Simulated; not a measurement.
# Simulated STM of Rh(110)-(2x1)-Te, shortbridge site, part 4 of 4

Wanted: filled- and empty-state images of Rh(110)-(2x1)-Te, shortbridge site.

Plane-wave DFT, PBEsol, built-in PAW (the session's first sound run).

So far, work function, upper face (eV): step 2 (relaxation, PBEsol) 4.67; step 3 (band densities for the images, PBEsol) 4.66; step 4 (another functional: hamiltonian.xc = "r2scan") 4.75; step 5 (another functional: hamiltonian.xc = "rpbe") 4.52.

## (6) Varying the input

This step: plane-wave DFT, PBEsol, built-in PAW; Tersoff-Hamann images.

A run with a changed input: it repeats the earlier run that gave the images with kpoints.mp_grid.grid from [16, 12, 1] to [4, 3, 1]; its output block differs too.

File input.yaml:

```yaml
crystal:
  lattice:
    - [3.8, 0.0, 0.0]
    - [0.0, 5.374011537, 0.0]
    - [0.0, 0.0, 24.8936543688]
  atoms:
    - { symbol: Rh, position: [0.0, 0.0, 0.3414524792] }
    - { symbol: Rh, position: [0.0, 0.5, 0.3414524792] }
    - { symbol: Rh, position: [0.5, 0.25, 0.3954221722] }
    - { symbol: Rh, position: [0.5, 0.75, 0.3954221722] }
    - { symbol: Rh, position: [0.0, 0.0011617808, 0.4469916779] }
    - { symbol: Rh, position: [0.0, 0.4988382192, 0.4469916779] }
    - { symbol: Rh, position: [0.5, 0.25, 0.5024130766] }
    - { symbol: Rh, position: [0.5, 0.75, 0.5037974931] }
    - { symbol: Rh, position: [0.0, -0.0083952157, 0.5524673251] }
    - { symbol: Rh, position: [0.0, 0.5083952157, 0.5524673251] }
    - { symbol: Te, position: [0.0, 0.25, 0.6358844003] }
kpoints:
  mp_grid: { grid: [4, 3, 1] }
hamiltonian:
  xc: pbesol
scf:
  occupations: { method: fermi_dirac, width: 0.05 }
  convergence: { dr2_threshold: 1.0e-09 }
  n_extra_bands: 23
efield:
  axis: 3
  dipole_correction: true
  ramp_position: 0.97
  ramp_width: 0.06
output:
  band_densities: [{ e_range: [-0.5, 0] }, { e_range: [0, 0.5] }]
  write_potential: true
  write_density: true
  volumetric_format: npy
```

Launch:

```bash
> dft run input.yaml --threads 4 --pin off --max-ram 6144MiB --backend cpu --events-out ev --progress --plain --runs-dir out
```

Numbers of over 12 decimals in the logs are rounded to 6 here.

The program printed:

```text
[...]
Crystal: 11 atoms, lattice volume = 508.359 Å³
Basis set: ecut = 420 eV, 9859 PW (Γ)
Bands: 116, of which v1, the nominal top of the filled ones, is band 93 counted from 1 (92 counted from 0)
Symmetry: 4 space group operations
[...]
k-points: 6 of 12
[...]
SCF iter   1: F=—  HF=-70283.336522 eV  |F-HF|=—  |Δ(HF+E_count)|=         —  Δρ=1.39e-2  dr2=8.51e0  ethr=1.77e-3  p=0.044 e·Å  D=1.57e-2 V/Å  ΔV_dip=-0.39 eV  dr2_dipole=3.01e0  V_vac-E_F(+/−)=4.19/4.58 eV  ⟨swp⟩=8.7  Hψ=3116  notcnv=0  defer=16
[...]
SCF iter  14: F=-70283.143136 eV  HF=-70283.143136 eV  |F-HF|=6.84e-10  |Δ(HF+E_count)|=   8.50e-9  Δρ=2.90e-7  dr2=8.43e-10  ethr=1.00e-12  p=0.008 e·Å  D=2.84e-3 V/Å  ΔV_dip=-0.07 eV  dr2_dipole=4.07e-11  V_vac-E_F(+/−)=4.72/4.79 eV  ⟨swp⟩=16.0  Hψ=2468  notcnv=0
SCF 1 converged in 14 iterations: F = -70283.143136 eV  dr2 = 8.43e-10
[...]
SCF converged after 14 iterations
Free energy (F): -70283.143136 eV
[...]
Internal energy: -70282.986599 eV  (E = F + TS)
E sigma→0 (E₀):  -70283.064868 eV
Entropy (-TS):   -0.156537 eV (-14.231 meV/atom)
Fermi energy:    3.354003 eV
Dipole field:    D = 0.002834 V/Å  (p = 0.007963 e·Å, saw-weighted, corrected)
Work function:   Φ+ = 4.7163 eV   Φ− = 4.7869 eV
[...]
--- Band table (eV; the first three rows and the last of 6) ---
  k-point 0: bands = [... 89 lower, 3.1892, 3.3438, 3.3908, 3.5563, 3.7365, 3.7786, 3.9793, 4.0105, ... 19 higher]
  k-point 1: bands = [... 89 lower, 2.9557, 2.9840, 3.1411, 3.3072, 3.4996, 3.6178, 3.6661, 3.7006, ... 19 higher]
  k-point 2: bands = [... 89 lower, 3.0288, 3.1860, 3.2989, 3.4674, 3.5591, 3.5888, 3.7119, 3.9699, ... 19 higher]
  k-point 5: bands = [... 89 lower, 2.6351, 2.8032, 2.8506, 2.9838, 3.1969, 3.3194, 3.3427, 3.5239, ... 19 higher]
--- Band densities, each state counted as filled ---
  window                                       electrons  max residual (eV)  cut levels
  e_range: [-0.5, 0]                            9.833333             4.8e-6           0
  e_range: [0, 0.5]                             8.500000             3.0e-5           0
```

Run time: 16 s. Hardware: 4 threads of Arm Neoverse V1, shared host; peak memory 1.4 GiB; 64 s of CPU time.

| quantity | this run | earlier run | difference |
| --- | --- | --- | --- |
| work function, upper face (eV) | 4.716 | 4.660 | 0.056 |
| work function, lower face (eV) | 4.787 | 4.740 | 0.047 |
| dipole along the normal (e·Å) | 0.007963 | 0.008997 | -0.0010 |
| decay constant at -0.5 V (Å⁻¹) | 1.275 | 1.274 | 9.8e-4 |
| corrugation at -0.5 V, setpoint from 3 Å (Å) | 1.303 | 1.240 | 0.064 |
| decay constant at +0.5 V (Å⁻¹) | 1.193 | 1.164 | 0.029 |
| corrugation at +0.5 V, setpoint from 3 Å (Å) | 1.421 | 1.513 | -0.092 |

What moves beyond 0.01 in its unit (for the dipole 0.5 % and 5e-5 e·Å, for corrugations under 0.1 Å a tenth of their size): dipole along the normal (-0.00103 e·Å), corrugation at +0.5 V, setpoint from 3 Å (-0.0918 Å), corrugation at -0.5 V, setpoint from 3 Å (+0.0637 Å), work function, upper face (+0.0559 eV) and work function, lower face (+0.0468 eV), among others.

The change shows in the results, which are not taken further.

## (7) Varying the input

Another changed input: it repeats the earlier run that gave the images with efield.dipole_correction from true to false and efield.amplitude to 0.1; its output block differs too.

input.yaml, as its differences from that of step 6:

```diff
@@ -18,3 +18,3 @@
 kpoints:
-  mp_grid: { grid: [4, 3, 1] }
+  mp_grid: { grid: [16, 12, 1] }
 hamiltonian:
@@ -27,5 +27,6 @@
   axis: 3
-  dipole_correction: true
+  dipole_correction: false
   ramp_position: 0.97
   ramp_width: 0.06
+  amplitude: 0.1
 output:
```

The program printed:

```text
[...]
Crystal: 11 atoms, lattice volume = 508.359 Å³
Basis set: ecut = 420 eV, 9859 PW (Γ)
Bands: 116, of which v1, the nominal top of the filled ones, is band 93 counted from 1 (92 counted from 0)
Symmetry: 4 space group operations
[...]
k-points: 63 of 192
[...]
SCF iter   1: F=—  HF=-70283.519399 eV  |F-HF|=—  |Δ(HF+E_count)|=         —  Δρ=2.00e-2  dr2=2.18e1  ethr=1.77e-3  p=0.044 e·Å  V_vac-E_F(+/−)=5.59/3.36 eV  ⟨swp⟩=8.3  Hψ=32983  notcnv=0  defer=283
[...]
SCF iter  13: F=-70283.215427 eV  HF=-70283.215427 eV  |F-HF|=1.11e-9  |Δ(HF+E_count)|=   6.78e-9  Δρ=1.43e-7  dr2=1.51e-10  ethr=1.00e-12  p=0.201 e·Å  V_vac-E_F(+/−)=5.79/3.68 eV  ⟨swp⟩=15.1  Hψ=24745  notcnv=0
SCF 1 converged in 13 iterations: F = -70283.215427 eV  dr2 = 1.51e-10
[...]
SCF converged after 13 iterations
Free energy (F): -70283.215427 eV
[...]
Internal energy: -70283.080681 eV  (E = F + TS)
E sigma→0 (E₀):  -70283.148054 eV
Entropy (-TS):   -0.134745 eV (-12.250 meV/atom)
Fermi energy:    3.342979 eV
Dipole field:    D = 0.071673 V/Å  (p = 0.201357 e·Å, saw-weighted)
Work function:   not extracted (applied field tilts the vacuum); planar V_es + V_field profile in the machine report
[...]
--- Band table (eV; the first three rows and the last of 63) ---
  k-point 0: bands = [... 89 lower, 3.1504, 3.2891, 3.3535, 3.5029, 3.6858, 3.7374, 3.9408, 3.9711, ... 19 higher]
  k-point 1: bands = [... 89 lower, 3.1344, 3.3101, 3.3542, 3.5133, 3.6510, 3.8187, 3.9061, 3.9523, ... 19 higher]
  k-point 2: bands = [... 89 lower, 3.0938, 3.3374, 3.3717, 3.5021, 3.5887, 3.7610, 3.7993, 3.9831, ... 19 higher]
  k-point 62: bands = [... 89 lower, 2.4283, 2.6099, 2.6482, 2.9243, 3.0080, 3.1517, 3.2044, 3.4355, ... 19 higher]
--- Band densities, each state counted as filled ---
  window                                       electrons  max residual (eV)  cut levels
  e_range: [-0.5, 0]                            9.447917             3.6e-6           0
  e_range: [0, 0.5]                             8.697917             3.4e-4           0
```

Elapsed: 3.1 min, on 4 threads; peak memory 3.9 GiB; 12 min of CPU time.

| quantity | this run | earlier run | difference |
| --- | --- | --- | --- |
| dipole along the normal (e·Å) | 0.2014 | 0.008997 | 0.19 |
| decay constant at -0.5 V (Å⁻¹) | 1.340 | 1.274 | 0.066 |
| corrugation at -0.5 V, setpoint from 3 Å (Å) | 1.224 | 1.240 | -0.015 |
| decay constant at +0.5 V (Å⁻¹) | 1.235 | 1.164 | 0.072 |
| corrugation at +0.5 V, setpoint from 3 Å (Å) | 1.462 | 1.513 | -0.051 |

The applied field differs between the two, so the dipoles differ in any case.

With the dipole correction off, the periodic images add a field of their own to the typed one.

Besides the dipole, what moves beyond 0.01 in its unit (for the dipole 0.5 % and 5e-5 e·Å, for corrugations under 0.1 Å a tenth of their size): decay constant at +0.5 V (+0.0716 Å⁻¹), decay constant at -0.5 V (+0.0657 Å⁻¹), corrugation at +0.5 V, setpoint from 3 Å (-0.0508 Å) and corrugation at -0.5 V, setpoint from 3 Å (-0.0152 Å).

These numbers are not those of the isolated slab.

## (8) Summary of results

| Item | Value |
| --- | --- |
| work function | 4.66 eV |
| filled states, sample bias -0.1 V, setpoint the mean density at 3 Å | corrugation 1.2 Å, highest over Te |
| filled states, sample bias -0.1 V, setpoint the mean density at 4.5 Å | corrugation 0.51 Å, highest over Te |
| filled states, sample bias -0.5 V, setpoint the mean density at 3 Å | corrugation 1.2 Å, highest over Te |
| filled states, sample bias -0.5 V, setpoint the mean density at 4.5 Å | corrugation 0.62 Å, highest over Te |
| filled states, sample bias -1 V, setpoint the mean density at 3 Å | corrugation 1.3 Å, highest over Te |
| filled states, sample bias -1 V, setpoint the mean density at 4.5 Å | corrugation 0.62 Å, highest over Te |
| empty states, sample bias +0.1 V, setpoint the mean density at 4.5 Å | corrugation 0.63 Å, highest over Te |
| empty states, sample bias +0.5 V, setpoint the mean density at 3 Å | corrugation 1.5 Å, highest over Te |
| empty states, sample bias +0.5 V, setpoint the mean density at 4.5 Å | corrugation 0.63 Å, highest over Te |
| empty states, sample bias +1 V, setpoint the mean density at 3 Å | corrugation 1.3 Å, highest over Te |
| empty states, sample bias +1 V, setpoint the mean density at 4.5 Å | corrugation 0.59 Å, highest over Te |

In words: The bright spots lie over Te in the filled states and over Te in the empty states, with corrugations from 0.51 to 1.5 Å. Between 3 and 5 Å the density falls as exp(−2κz) with κ from 1.15 to 1.29 Å⁻¹, so the current drops by a factor of 10.0 to 13 per ångström. Windows of 0.1 eV or less hold few states of the mesh, so their images are sensitive to sampling. The Tersoff-Hamann model takes an s-wave tip and leaves out forces between tip and sample. The in-plane cell was held at the value typed in, not relaxed. Spin-orbit coupling is left out, which matters for the bands of elements this heavy.

[Logs are printed without paths, hosts, clocks, repeated set-up lines and the standing remarks that a program may print on its own settings, such as how far it seeks lower states.]

[Hosts, paths, dates, database ids (printed as entryN), source tags and the programs' standing remarks are cut or masked in the printed files.]
